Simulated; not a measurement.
# Band edges and screening of honeycombs capped by Cl and Cl

How do lattice constant, gap, band edges against the vacuum and out-of-plane screening change with the backbone?

Set-up. Plane waves with PAW datasets (the program's set soft_2), PBE with D3(BJ) or D4 dispersion as listed, spin-polarised where a moment is listed. Cell and atoms are relaxed, then single points with 18 Å of vacuum and a dipole correction give the bands along the symmetry path and the vacuum levels; the slope of the dipole p over the fields up to 0.1 V/Å along the normal (atoms held, so electronic screening alone; stronger fields, where run, are left out of the fit) is quoted as p/(ε₀AE), the thickness of a perfect conductor with the same dipole.

The runs side by side:

```tsv
layer	upper / lower face	dispersion	moment (μB a cell)	a (Å)	gap (eV)	ionisation energy (eV)	affinity (eV)	work function (eV)	vacuum step (eV)	outer atoms apart (Å)	equivalent conductor (Å)
Cl-CC-Cl chair	Cl / Cl	D3	-	2.90	1.51	3.85	2.35	-	0.00	4.01	5.46
Cl-SiC-Cl chair	Cl / Cl	D3	-	3.25	2.24	5.60	3.37	-	+0.18	4.42	5.60
Cl-GaAs-Cl chair	Cl / Cl	D3	-	4.12	0.94	6.98	6.04	-	+0.94	5.08	5.77
Cl-GeGe-Cl chair	Cl / Cl	D3	-	4.15	0.17	6.17	6.01	-	0.00	5.05	5.73
Cl-SnSn-Cl chair	Cl / Cl	D3	-	4.86	none	-	-	6.40	0.00	5.43	5.61
```

**Answer.** The rows are sorted by lattice constant, from 2.90 Å (Cl-CC-Cl chair) to 4.86 Å (Cl-SnSn-Cl chair). 4 of the 5 layers have a gap over 0.05 eV, from 0.17 eV (Cl-GeGe-Cl chair) to 2.24 eV (Cl-SiC-Cl chair). The equivalent conductor thickness less the distance between the outer atoms runs from +0.2 to +1.5 Å. Ionisation energies on the upper face run from 3.85 eV (Cl-CC-Cl chair) to 6.98 eV (Cl-GaAs-Cl chair). Layers without a mirror or inversion between their faces carry a dipole and a step between the vacuum levels, largest in Cl-GaAs-Cl chair, 0.94 eV.

What the numbers leave out: PBE gaps usually lie under quasiparticle gaps, and spin-orbit coupling and excitons are left out. The layers are built from prototypes, and no phonons were run to test their stability; OH-capped layers and open-shell layers run without spin are not listed. Edges and work functions are for the upper face; the vacuum step is the upper vacuum level less the lower. In the names of the capped layers the first cap sits on the first backbone element, on the upper face. The table is a selection: not every member that was run is listed.

Wall times in the study that this comes from, which may hold more runs than are used here (4 atoms, cutoff 420 eV):

| run | level | formula | k-mesh | hardware | runs | wall time |
| --- | --- | --- | --- | --- | --- | --- |
| cell relaxation | PBE-D3(BJ) | CCl; SiCCl2 | 12×12×1 to 18×18×1 | 2 threads of Intel Xeon Platinum 8488C (Sapphire Rapids), shared host | 2 | 42 to 44 s each |
| SCF, bands and DOS | PBE-D3(BJ) | CCl; SiCCl2 | 18×18×1 to 24×24×1 | 2 threads of Intel Xeon Platinum 8488C (Sapphire Rapids), shared host | 3 | 9.2 to 39 s each |
| SCF and bands | PBE-D3(BJ) | CCl; SiCCl2 | 18×18×1 to 24×24×1 | 2 threads of Intel Xeon Platinum 8488C (Sapphire Rapids), shared host | 6 | 9.6 to 13 s each |
| relaxation of atoms | PBE-D3(BJ) | SiCCl2 | 12×12×1 | 2 threads of Intel Xeon Platinum 8488C (Sapphire Rapids), shared host | 2 | 10 to 12 s each |
| cell relaxation | PBE-D3(BJ) | GaAsCl2 | 12×12×1 | 2 threads of Arm Neoverse N1, shared host | 1 | 4.3 min |
| SCF, bands and DOS | PBE-D3(BJ) | GaAsCl2 | 12×12×1 | 2 threads of Arm Neoverse N1, shared host | 2 | 97 s to 2 min each |
| SCF and bands | PBE-D3(BJ) | GaAsCl2 | 12×12×1 | 2 threads of Arm Neoverse N1, overloaded host | 4 | 74 to 89 s each |
| SCF and bands | PBE, spin-orbit | GaAsCl2 | 12×12×1 | 2 threads of Arm Neoverse N1, shared host | 2 | 5.4 to 7.1 min each |
| cell relaxation | PBE-D3(BJ) | GeCl | 12×12×1 | 4 threads of Arm Neoverse V2, shared host | 1 | 23 s |
| SCF, bands and DOS | PBE-D3(BJ) | GeCl | 12×12×1 | 4 threads of Arm Neoverse V2, shared host | 2 | 19 to 20 s each |
| SCF and bands | PBE-D3(BJ) | GeCl | 12×12×1 | 4 threads of Arm Neoverse V2, shared host | 4 | 9.5 to 9.9 s each |
| relaxation of atoms | PBE-D3(BJ) | GeCl | 12×12×1 | 4 threads of Arm Neoverse V2, shared host | 2 | 13 s each |
| SCF and bands | PBE, spin-orbit | GeCl | 12×12×1 | 4 threads of Arm Neoverse V2, shared host | 2 | 51 to 67 s each |
| cell relaxation | PBE-D3(BJ) | SnCl | 12×12×1 | 2 threads of AMD EPYC 9R14 (Zen 4), shared host | 1 | 45 s |
| SCF, bands and DOS | PBE-D3(BJ) | SnCl | 12×12×1 | 2 threads of AMD EPYC 9R14 (Zen 4), shared host | 1 | 14 s |
| SCF and bands | PBE-D3(BJ) | SnCl | 12×12×1 | 2 threads of AMD EPYC 9R14 (Zen 4), shared host | 2 | 14 s each |

[Logs are printed without paths, hosts, clocks, repeated set-up lines and the standing remarks that a program may print on its own settings, such as how far it seeks lower states.]
